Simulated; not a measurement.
Computed results, one entry a study.

**A hypothetical structure for CaIn2Si2**

The structure is tetragonal, space group I4/mmm (No. 139). The conventional cell has a = 4.956 Å, b = 4.956 Å, c = 9.581 Å, α = 90.00°, β = 90.00°, γ = 90.00°. Nearest to In lie 4 Si at 2.76 Å and 4 Ca at 3.45 Å. Nearest to Ca lie 8 In at 3.45 Å and 10 Si at 3.61 to 3.70 Å. Si has 1 Si at 2.36 Å and 4 In at 2.76 Å and 5 Ca at 3.61 to 3.70 Å nearest. Farther neighbours are not listed.

```yaml
method: DFT, r2SCAN, plane-wave PAW, files of the set soft_1, scalar-relativistic, no spin, cell and ions relaxed at zero pressure; PAW set soft_1 (and 1 further level or step)
program: unnamed code
settings_of_one_run: cutoff 500 eV, 9×9×9 k-mesh, Fermi-Dirac occupations, smearing width 0.05 eV, PAW set soft 1
cost: 2 runs, 2 min in all on 4 threads of Arm Neoverse V1, shared host (the runs of this entry)
notes: Bands cross the Fermi level, so it is a metal or semimetal at this level.
space_group_relaxed: I4/mmm
conventional_cell: a = 4.956, b = 4.956, c = 9.581 Å; α = 90.0°, β = 90.0°, γ = 90.0°
volume_per_atom: 23.53 Å³ (guess 20.57)
```

CaIn2Si2 relaxes to I4/mmm with a = 4.956, b = 4.956 and c = 9.581 Å. The guessed volume was 13 % too small.

[Logs are printed without paths, hosts, clocks, repeated set-up lines and the standing remarks that a program may print on its own settings, such as how far it seeks lower states.]

[Hosts, paths, dates, database ids (printed as entryN), source tags and the programs' standing remarks are cut or masked in the printed files.]
